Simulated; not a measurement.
## How fast states decay through BaSbNO6

Wanted: the relaxed cell of BaSbNO6, its band edges and its decay constants. It is built by putting N for part of the Sb in the BaSb2O6 structure of space group P-31m, with the volume rescaled by atomic radii. The parent structure comes from the Materials Project.

Program: an electronic-structure code. Level of theory: r2SCAN DFT, plane waves, PAW files, in the first sound run; inputs show where later runs differ. Results are calculated unless marked as measured.

The structure was built from a prototype and need not be the compound's stable phase.

## 1. Set-up

Symmetry: P312, No. 149, trigonal system. Conventional cell: a = 5.090 Å, b = 5.090 Å, c = 5.556 Å, α = 90.00°, β = 90.00°, γ = 120.00°. Ba has 6 O at 2.60 Å nearest. N has 6 O at 1.91 Å nearest. Sb has 6 O at 1.91 Å nearest. O has 1 N at 1.91 Å and 1 Sb at 1.91 Å and 1 Ba at 2.60 Å nearest. It derives from BaSb2O6. N for part of the Sb in the BaSb2O6 structure of space group P-31m. Farther neighbours and most contacts between anions are not listed.

As a file:

```
Ba N Sb O
1.0
     5.09038    0.00000    0.00000
    -2.54519    4.40839    0.00000
     0.00000    0.00000    5.55606
Ba N Sb O
1 1 1 6
Direct
  0.00000 0.00000 0.00000
  0.66667 0.33333 0.50000
  0.33333 0.66667 0.50000
  0.38630 0.38630 0.69293
  0.61370 0.00000 0.69293
  0.00000 0.61370 0.69293
  0.38630 0.00000 0.30707
  0.00000 0.38630 0.30707
  0.61370 0.61370 0.30707
```

## 2. Cell and atoms at rest

The substituted atoms don't fit the parent's cell, so cell and atoms relax together. A small smearing keeps the run stable in case the gap closes on the way.

The input, input.yaml:

```yaml
crystal:
  lattice:
    - [5.09037565, 0.0, 0.0]
    - [-2.545187825, 4.4083946277, 0.0]
    - [0.0, 0.0, 5.5560576783]
  atoms:
    - { symbol: Ba, position: [0.0, 0.0, 0.0] }
    - { symbol: "N", position: [0.6666666667, 0.3333333333, 0.5] }
    - { symbol: Sb, position: [0.3333333333, 0.6666666667, 0.5] }
    - { symbol: O, position: [0.38629843, 0.38629843, 0.69293191] }
    - { symbol: O, position: [0.61370157, 0.0, 0.69293191] }
    - { symbol: O, position: [0.0, 0.61370157, 0.69293191] }
    - { symbol: O, position: [0.38629843, 0.0, 0.30706809] }
    - { symbol: O, position: [0.0, 0.38629843, 0.30706809] }
    - { symbol: O, position: [0.61370157, 0.61370157, 0.30706809] }
kpoints:
  mp_grid: { grid: [6, 6, 4] }
scf:
  occupations: { method: gaussian, width: 0.03 }
hamiltonian:
  xc: r2scan
output:
  forces: true
  stress: true
relax:
  f_tol: 0.02
  max_steps: 60
  cell: {}
```

Run with:

```sh
$ dft run input.yaml --threads 2 --pin off --max-ram 4096MiB --backend cpu --events-out ev --progress --plain --runs-dir out
```

Numbers of over 12 decimals in the logs are rounded to 6 here.

The program printed:

```text
Engine: dft, aarch64-unknown-linux-gnu
Pseudopotentials: kind: paw
Pseudopotential: Ba, paw, valence charge 10, recommended cutoff 500 eV (meta_gga), Ba.paw
Pseudopotential: N, paw, valence charge 5, recommended cutoff 500 eV (meta_gga), N.paw
Pseudopotential: Sb, paw, valence charge 15, recommended cutoff 500 eV (meta_gga), Sb.paw
Pseudopotential: O, paw, valence charge 6, recommended cutoff 500 eV (meta_gga), O.paw
Functional definition: r2SCAN
  parameter k0 = 0.174
  parameter k1 = 0.065
  parameter a1 = 4.9479
  exchange = r2scan_x(k0 = k0, k1 = k1, a1 = a1)
  correlation = r2scan_c
Crystal: 9 atoms, lattice volume = 124.680 Å³
Basis set: ecut = 500 eV, 3153 PW (Γ), exchange–correlation on 160×160×180 points (64 copies of the dense FFT grid, shifted against one another)
Bands: 42, of which v1, the nominal top of the filled ones, is band 33 counted from 1 (32 counted from 0)
Symmetry: 6 space group operations
Space group: P312 (ITA 149), of the structure as read, at distance tolerance 5.0e-5 Å
k-points: 24 of 144 (time reversal used)
Non-local potential: Ba, projectors of the file, l = 0: 3, l = 1: 2, l = 2: 2, l = 3: 2
Non-local potential: N, projectors of the file, l = 0: 2, l = 1: 2, l = 2: 1
Non-local potential: Sb, projectors of the file, l = 0: 2, l = 1: 2, l = 2: 2, l = 3: 2
Non-local potential: O, projectors of the file, l = 0: 2, l = 1: 2, l = 2: 1
PAW form: soft (Blöchl's): semilocal exchange-correlation on the pseudo side does not see the compensation charge
PAW frozen core: Ba, regenerated for the run's functional (the file was generated under x = pbe(κ = 0.804, μ = 0.219515), c = pbe(β = 0.066725))
PAW frozen core: N, regenerated for the run's functional (the file was generated under x = pbe(κ = 0.804, μ = 0.219515), c = pbe(β = 0.066725))
PAW frozen core: Sb, regenerated for the run's functional (the file was generated under x = pbe(κ = 0.804, μ = 0.219515), c = pbe(β = 0.066725))
PAW frozen core: O, regenerated for the run's functional (the file was generated under x = pbe(κ = 0.804, μ = 0.219515), c = pbe(β = 0.066725))
PAW one-centre angular grid: Ba, 302 points (default); XC on 160 Gauss nodes
PAW one-centre angular grid: N, 302 points (default); XC on 160 Gauss nodes
PAW one-centre angular grid: Sb, 590 points (default); XC on 160 Gauss nodes
PAW one-centre angular grid: O, 302 points (default); XC on 160 Gauss nodes
Initial density: superposition of atomic densities (neutral atoms: chi_scale 0, normalization atom), corrected by the library's trained network
Initial wavefunctions: pseudopotential atomic-orbital guess
Functional: x = r2scan, c = r2scan; τ floored in thin density (d = 2e-4 eV/Å³)
SCF iter   1: F=—  HF=-16247.452811 eV  |F-HF|=—  |Δ(HF+E_count)|=         —  Δρ=2.06e-2  dr2=4.51e-1  dr2_τ=4.04e-1  ethr=1.77e-3  ⟨swp⟩=6.5  Hψ=4545  notcnv=0  defer=3
preconditioner: auto → LDOS  [insulator: Δε(μ)=0.090 eV  Ē_g=16.755 eV  σ=0.030 eV  W_gap=0.91  n_scr=22 (ndim 8)  ℏωp=27.0 eV  f_vac=0.100  D(μ)=1.27/eV (n_scr^D=2)  ε∞_Penn≈3.6  β→1.0]
SCF iter   2: F=—  HF=-16248.473271 eV  |F-HF|=—  |Δ(HF+E_count)|=    1.02e0  Δρ=6.16e-2  dr2=6.24e0  dr2_τ=4.79e-1  ethr=6.84e-4  ⟨swp⟩=3.0  Hψ=2041  notcnv=0  defer=117  recentre
SCF iter   3: F=—  HF=-16247.618665 eV  |F-HF|=—  |Δ(HF+E_count)|=   8.55e-1  Δρ=1.08e-2  dr2=1.05e-1  dr2_τ=3.01e-3  ethr=6.84e-4  ⟨swp⟩=3.0  Hψ=1964  notcnv=0  defer=36
SCF iter   4: F=—  HF=-16247.609800 eV  |F-HF|=—  |Δ(HF+E_count)|=   8.86e-3  Δρ=3.03e-3  dr2=1.37e-2  dr2_τ=7.10e-4  ethr=1.59e-4  ⟨swp⟩=2.1  Hψ=1645  notcnv=0  defer=93
automatic band count: iteration 4 solves 41 bands in place of 42: the levels show a gap, and the empty bands left out lie too high to hold charge; the band table lists the bands solved (type scf.n_extra_bands for more)
SCF iter   5: F=—  HF=-16247.607472 eV  |F-HF|=—  |Δ(HF+E_count)|=   2.33e-3  Δρ=1.29e-3  dr2=2.45e-3  dr2_τ=1.00e-4  ethr=2.08e-5  ⟨swp⟩=2.4  Hψ=1450  notcnv=0  defer=21
automatic band count: iteration 5 solves 38 bands in place of 41: the levels show a gap, and the empty bands left out lie too high to hold charge; the band table lists the bands solved (type scf.n_extra_bands for more)
SCF iter   6: F=—  HF=-16247.607194 eV  |F-HF|=—  |Δ(HF+E_count)|=   2.78e-4  Δρ=2.43e-4  dr2=7.17e-5  dr2_τ=3.20e-6  ethr=3.72e-6  ⟨swp⟩=1.2  Hψ=1003  notcnv=0  defer=21
SCF iter   7: F=—  HF=-16247.607237 eV  |F-HF|=—  |Δ(HF+E_count)|=   4.26e-5  Δρ=4.43e-5  dr2=2.47e-6  dr2_τ=2.48e-7  ethr=1.09e-7  ⟨swp⟩=2.2  Hψ=1408  notcnv=0  defer=21
SCF iter   8: F=—  HF=-16247.607236 eV  |F-HF|=—  |Δ(HF+E_count)|=   4.47e-7  Δρ=8.84e-6  dr2=1.21e-7  dr2_τ=4.48e-9  ethr=3.74e-9  ⟨swp⟩=2.0  Hψ=1404  notcnv=0  defer=21
SCF iter   9: F=-16247.607236 eV  HF=-16247.607236 eV  |F-HF|=1.76e-9  |Δ(HF+E_count)|=   1.32e-8  Δρ=1.60e-6  dr2=2.86e-9  dr2_τ=2.13e-10  ethr=1.52e-10  ⟨swp⟩=4.2  Hψ=3243  notcnv=0
SCF 1 converged in 9 iterations: F = -16247.607236 eV  dr2 = 2.86e-9
  greatest PAW one-centre occupation: 0.996 electrons in one spin orbital (limit 2), on the Sb atom at site 2 (counted from 0), in its partial waves of l = 2
relax step   1: F+E_penalty+E_count = -16247.60723623 eV  Δ(F+E_penalty+E_count) = +0.000e0 eV  max|allowed force component| = 2.546e0 eV/Å  Δτ_max = 0.0000 Å  P = +4.908 GPa  Ω = 124.680 Å³  (9 SCF iters, dr2 threshold 1.00e-7 eV, accepted)
Crystal: 9 atoms, lattice volume = 124.217 Å³
Basis set: ecut = 500 eV, 3075 PW (Γ), exchange–correlation on 160×160×180 points (64 copies of the dense FFT grid, shifted against one another)
Initial density: handed on by an earlier stage of this run
Initial wavefunctions: those handed on with the density
iter 1 solved again at ethr=2.86e-4 eV; its pass at ethr=3.10e-3 eV (dr2=1.89e-1 eV) is discarded
SCF iter   1: F=—  HF=-16248.629761 eV  |F-HF|=—  |Δ(HF+E_count)|=         —  Δρ=2.72e-2  dr2=1.89e-1  dr2_τ=2.04e0  ethr=2.86e-4  ⟨swp⟩=1.0  Hψ=5030  notcnv=0
automatic band count: iteration 1 solves 38 bands in place of 42: the levels show a gap, and the empty bands left out lie too high to hold charge; the band table lists the bands solved (type scf.n_extra_bands for more)
preconditioner: auto → Resta (q_TF=auto, 2.455 Å⁻¹)  ε∞=5.7  [insulator: Δε(μ)=0.148 eV  Ē_g=11.465 eV  σ=0.030 eV  W_gap=1.00  n_scr=22 (ndim 8)  ℏωp=24.9 eV  f_vac=0.098  D(μ)=0.00/eV (n_scr^D=0)  ε∞_Penn≈5.7]
SCF iter   2: F=—  HF=-16248.711344 eV  |F-HF|=—  |Δ(HF+E_count)|=   8.16e-2  Δρ=1.39e-2  dr2=5.02e-2  dr2_τ=7.40e-3  ethr=2.86e-4  ⟨swp⟩=2.0  Hψ=1680  notcnv=0
[...]
SCF iter   4: F=—  HF=-16249.101289 eV  |F-HF|=—  |Δ(HF+E_count)|=   1.53e-2  Δρ=1.96e-3  dr2=4.49e-3  dr2_τ=6.50e-4  ethr=4.27e-5  ⟨swp⟩=2.9  Hψ=1611  notcnv=0  defer=24
SCF iter   5: F=—  HF=-16249.100810 eV  |F-HF|=—  |Δ(HF+E_count)|=   4.80e-4  Δρ=5.22e-4  dr2=3.37e-4  dr2_τ=1.49e-5  ethr=6.80e-6  ⟨swp⟩=2.2  Hψ=1369  notcnv=0  defer=24
SCF iter   6: F=—  HF=-16249.100918 eV  |F-HF|=—  |Δ(HF+E_count)|=   1.09e-4  Δρ=1.38e-4  dr2=3.82e-5  dr2_τ=1.23e-6  ethr=5.11e-7  ⟨swp⟩=2.3  Hψ=1385  notcnv=0  defer=24
SCF iter   7: F=—  HF=-16249.100925 eV  |F-HF|=—  |Δ(HF+E_count)|=   6.74e-6  Δρ=3.33e-5  dr2=1.87e-6  dr2_τ=5.14e-8  ethr=5.78e-8  ⟨swp⟩=2.3  Hψ=1435  notcnv=0  defer=23
SCF iter   8: F=-16249.100926 eV  HF=-16249.100926 eV  |F-HF|=3.96e-8  |Δ(HF+E_count)|=   8.63e-7  Δρ=6.65e-6  dr2=7.09e-8  dr2_τ=2.84e-9  ethr=1.36e-9  ⟨swp⟩=4.4  Hψ=3422  notcnv=0
SCF 3 converged in 8 iterations: F = -16249.100926 eV  dr2 = 7.09e-8
relax step   3: F+E_penalty+E_count = -16249.10092611 eV  Δ(F+E_penalty+E_count) = -3.718e-1 eV  max|allowed force component| = 6.199e-1 eV/Å  Δτ_max = 0.1474 Å  P = -0.649 GPa  Ω = 123.683 Å³  energy of the carried Pulay correction = +5.081e-4 eV  (8 SCF iters, dr2 threshold 9.00e-7 eV, accepted)
[...]
relax step   4: F+E_penalty+E_count = -16249.20260778 eV  Δ(F+E_penalty+E_count) = -1.017e-1 eV  max|allowed force component| = 1.052e-1 eV/Å  Δτ_max = 0.0449 Å  P = -0.106 GPa  Ω = 121.140 Å³  energy of the carried Pulay correction = +1.822e-3 eV  (7 SCF iters, dr2 threshold 9.00e-7 eV, accepted)
[...]
relax step   5: F+E_penalty+E_count = -16249.20850970 eV  Δ(F+E_penalty+E_count) = -5.902e-3 eV  max|allowed force component| = 2.769e-2 eV/Å  Δτ_max = 0.0180 Å  P = -0.035 GPa  Ω = 121.377 Å³  energy of the carried Pulay correction = +1.698e-3 eV  (6 SCF iters, dr2 threshold 6.92e-7 eV, accepted)
[...]
relax step   6: F+E_penalty+E_count = -16249.20881593 eV  Δ(F+E_penalty+E_count) = -3.062e-4 eV  max|allowed force component| = 2.853e-3 eV/Å  Δτ_max = 0.0024 Å  P = +0.084 GPa  Ω = 121.180 Å³  energy of the carried Pulay correction = +1.801e-3 eV  (6 SCF iters, dr2 threshold 5.81e-8 eV, accepted)
[...]
relax step   7: F+E_penalty+E_count = -16249.20880209 eV  Δ(F+E_penalty+E_count) = +1.383e-5 eV  max|allowed force component| = 1.670e-3 eV/Å  Δτ_max = 0.0004 Å  P = +0.015 GPa  Ω = 121.257 Å³  energy of the carried Pulay correction = +1.761e-3 eV  (5 SCF iters, dr2 threshold 2.84e-8 eV, accepted)
Basis set: ecut = 500 eV, 3063 PW (Γ), exchange–correlation on 144×144×180 points (64 copies of the dense FFT grid, shifted against one another)
Initial wavefunctions: pseudopotential atomic-orbital guess (no wavefunctions were taken with the density)
iter 1 solved again at ethr=2.83e-7 eV; its pass at ethr=3.10e-3 eV (dr2=1.87e-4 eV) is discarded
SCF iter   1: F=—  HF=-16249.206643 eV  |F-HF|=—  |Δ(HF+E_count)|=         —  Δρ=2.54e-4  dr2=4.72e-6  dr2_τ=1.99e-5  ethr=2.83e-7  ⟨swp⟩=3.0  Hψ=7185  notcnv=0
preconditioner: auto → Resta (q_TF=auto, 2.465 Å⁻¹)  ε∞=3.5  [insulator: Δε(μ)=0.929 eV  Ē_g=17.168 eV  σ=0.030 eV  W_gap=1.00  n_scr=22 (ndim 8)  ℏωp=27.4 eV  f_vac=0.105  D(μ)=0.00/eV (n_scr^D=0)  ε∞_Penn≈3.5]
SCF iter   2: F=—  HF=-16249.207128 eV  |F-HF|=—  |Δ(HF+E_count)|=   4.85e-4  Δρ=1.29e-4  dr2=1.22e-6  dr2_τ=7.56e-6  ethr=7.15e-9  ⟨swp⟩=2.0  Hψ=1660  notcnv=0
SCF iter   3: F=—  HF=-16249.207188 eV  |F-HF|=—  |Δ(HF+E_count)|=   6.06e-5  Δρ=7.37e-6  dr2=2.28e-8  dr2_τ=1.48e-8  ethr=1.85e-9  ⟨swp⟩=2.0  Hψ=1656  notcnv=0
SCF iter   4: F=—  HF=-16249.207188 eV  |F-HF|=—  |Δ(HF+E_count)|=   6.03e-8  Δρ=1.64e-6  dr2=1.03e-9  dr2_τ=3.89e-10  ethr=3.45e-11  ⟨swp⟩=2.0  Hψ=1639  notcnv=0
SCF iter   5: F=—  HF=-16249.207188 eV  |F-HF|=—  |Δ(HF+E_count)|=   1.90e-9  Δρ=3.85e-7  dr2=1.23e-10  dr2_τ=1.75e-11  ethr=1.00e-12  ⟨swp⟩=5.0  Hψ=3965  notcnv=0
SCF iter   6: F=-16249.207188 eV  HF=-16249.207188 eV  |F-HF|=5.46e-12  |Δ(HF+E_count)|=  1.33e-10  Δρ=1.40e-7  dr2=2.88e-11  dr2_τ=2.39e-12  ethr=1.00e-12  ⟨swp⟩=4.0  Hψ=3337  notcnv=0
SCF 8 converged in 6 iterations: F = -16249.207188 eV  dr2 = 2.88e-11
relax step   8: F+E_penalty+E_count = -16249.20718850 eV  Δ(F+E_penalty+E_count) = +1.614e-3 eV  max|allowed force component| = 1.864e-3 eV/Å  Δτ_max = 0.0000 Å  P = +0.019 GPa  Ω = 121.257 Å³  stress off target by 2.10e-2 GPa  SCF on the basis re-selected at this cell (its energy is not comparable with the rows above)  (6 SCF iters)
basis re-selected at this cell: Δ(F+E_penalty+E_count) = +1.614e-3 eV, ΔP = +0.004 GPa vs the last step (what re-selecting the basis moved, of the pressure what is left beyond the Pulay correction that the steps carried, after the strain that the cell walked since its last selection, with what the two solves' SCF thresholds leave and, on support functions, any second-order correction that the steps lacked; it is no measure of the basis error at this ecutwfc). The dense FFT grid was sized anew with the basis: this SCF ran on 36×36×45 points, the steps before it on 40×40×45, so part of this shift can come from that change (see relax.cell in the input reference). [rest of the remark cut]
SCF converged after 6 iterations
Free energy (F): -16249.207188 eV
Harris-Foulkes:  -16249.207188 eV  (|F-HF|=5.46e-12)
Internal energy: -16249.207188 eV  (E = F + TS)
E sigma→0 (E₀):  -16249.207188 eV
Fermi energy:    6.539900 eV
--- Per-component energies (eV) ---
  E_band       = -338.365651
  E_kinetic    = 1549.447438
  E_local      = -5376.952571  (includes V_loc(G=0)·N_el)
  E_nonlocal   = 759.017985
  E_hartree    = 2212.428202
  E_xc         = -778.694988
  E_vxc        = -962.658151  (∫ρ·V_xc dr)
  E_paw        = -10946.417636  (= ΣΔE_a)
  E_vpaw       = -792.302245  (= ΣTr[D̂ρ^β])
  E_aug_tail   = 0.005689  (compensation charges beyond the density's cutoff)
  E_vtau       = 60.219606  (kinetic-family band-sum trace: ∫τ·v_τ [+ j·A + Jᵃ·Aᵃ] dr)
  E_ewald      = -3668.396549
  E_core_change = 0.355243  (= ΣΔE_core)
  E_smearing   = -0.000000  (= −TS)
  E_closure    = -0.000000  (closes the sum)
  Σ components = -16249.207188   (vs F -16249.207188, Δ=0.00e0)
--- Forces (eV/Å), atoms counted from 1 ---
  atom   1  Ba     0.00000000     0.00000000     0.00000000
  atom   2  N     -0.00000000     0.00000000     0.00000000
  atom   3  Sb     0.00000000    -0.00000000    -0.00000000
  atom   4  O      0.00025474    -0.00170472     0.00186383
  atom   5  O      0.00134896     0.00107297     0.00186383
  atom   6  O     -0.00160370     0.00063175     0.00186383
  atom   7  O     -0.00134896     0.00107297    -0.00186383
  atom   8  O     -0.00025474    -0.00170472    -0.00186383
  atom   9  O      0.00160370     0.00063175    -0.00186383
  max |Σ_I F_I| component: 1.02e-16 eV/Å
--- Stress (GPa, compression-positive) ---
        0.017324       0.000000      -0.000000
        0.000000       0.017324       0.000000
       -0.000000       0.000000       0.021017
  P = ⅓ Tr σ = 0.0186 GPa (0.186 kbar)
--- Relaxed structure (7 steps of the walk, 7 accepted, 1 SCFs on fresh bases) ---
  F+E_penalty+E_count = -16249.20718850 eV   max|allowed force component| = 1.864e-3 eV/Å   (the final SCF, on the basis selected at the relaxed cell)
  cell:  # Å, volume = 121.2573 Å³
    - [4.896211, 0, 0]
    - [-2.448105, 4.240243, 0]
    - [0, 0, 5.840594]
  atoms:
    - { symbol: Ba, position: [-1.4849439208217712e-19, -4.105837717286462e-19, 0] }
    - { symbol: N, position: [0.666667, 0.333333, 0.5] }
    - { symbol: Sb, position: [0.333333, 0.666667, 0.5] }
    - { symbol: O, position: [0.400016, 0.359593, 0.677660] }
    - { symbol: O, position: [0.640407, 0.040423, 0.677660] }
    - { symbol: O, position: [-0.040423, 0.599984, 0.677660] }
    - { symbol: O, position: [0.400016, 0.040423, 0.322340] }
    - { symbol: O, position: [-0.040423, 0.359593, 0.322340] }
    - { symbol: O, position: [0.640407, 0.599984, 0.322340] }
```

The job ended after 74 s (2 threads of Arm Neoverse V2, shared host; peak memory 0.71 GiB; 2.4 min of CPU time).

Relaxation path:

```tsv
step	energy less that of the first step (eV)	largest force component (eV/Å)	pressure (GPa)	volume (Å³)
1	0.0000	2.5459	4.91	124.68
2	-1.1218	0.8586	-2.22	124.22
3	-1.4937	0.6199	-0.65	123.68
4	-1.5954	0.1052	-0.11	121.14
5	-1.6013	0.0277	-0.03	121.38
6	-1.6016	0.0029	0.08	121.18
7	-1.6016	0.0017	0.01	121.26
8*	-1.6000	0.0019	0.02	121.26
```

Relaxation steps marked * repeat the geometry before them on a plane-wave basis chosen anew for their cell, so energy and pressure can jump there.

The run keeps the 6 symmetry operations that it works with, so distortions that break them were not tested.

```tsv
conventional cell, symmetrised	before	after	change
a (Å)	5.090	4.896	-3.8 %
b (Å)	5.090	4.896	-3.8 %
c (Å)	5.556	5.841	+5.1 %
volume (Å³/atom)	13.85	13.47	-2.7 %
```

The atoms that moved most (Å, as changes of fractional coordinates times the final cell):

```tsv
atom	dx	dy	dz	length
O6	-0.164	-0.058	-0.089	0.196
O5	0.032	0.171	-0.089	0.196
O4	0.133	-0.113	-0.089	0.196
O9	0.164	-0.058	0.089	0.196
O7	-0.032	0.171	0.089	0.196
O8	-0.133	-0.113	0.089	0.196
```

Final coordinates:

```cif
data_structure
_symmetry_space_group_name_H-M 'P 1'
_symmetry_Int_Tables_number 1
_cell_length_a 4.8962
_cell_length_b 4.8962
_cell_length_c 5.8406
_cell_angle_alpha 90.000
_cell_angle_beta 90.000
_cell_angle_gamma 120.000
_cell_volume 121.26
loop_
_atom_site_label
_atom_site_type_symbol
_atom_site_fract_x
_atom_site_fract_y
_atom_site_fract_z
_atom_site_occupancy
Ba1 Ba 0.00000 0.00000 0.00000 1
N2 N 0.66667 0.33333 0.50000 1
Sb3 Sb 0.33333 0.66667 0.50000 1
O4 O 0.40002 0.35959 0.67766 1
O5 O 0.64041 0.04042 0.67766 1
O6 O 0.95958 0.59998 0.67766 1
O7 O 0.40002 0.04042 0.32234 1
O8 O 0.95958 0.35959 0.32234 1
O9 O 0.64041 0.59998 0.32234 1
```

This step gave:

* free energy: -16249.2072 eV
* Fermi energy: 6.540 eV
* pressure: 0.01855 GPa

The largest force component on a free atom ends at 0.0019 eV/Å.

(Continued in part 2 of 2.)

[Logs are printed without paths, hosts, clocks, repeated set-up lines and the standing remarks that a program may print on its own settings, such as how far it seeks lower states.]

[Hosts, paths, dates, database ids (printed as entryN), source tags and the programs' standing remarks are cut or masked in the printed files.]
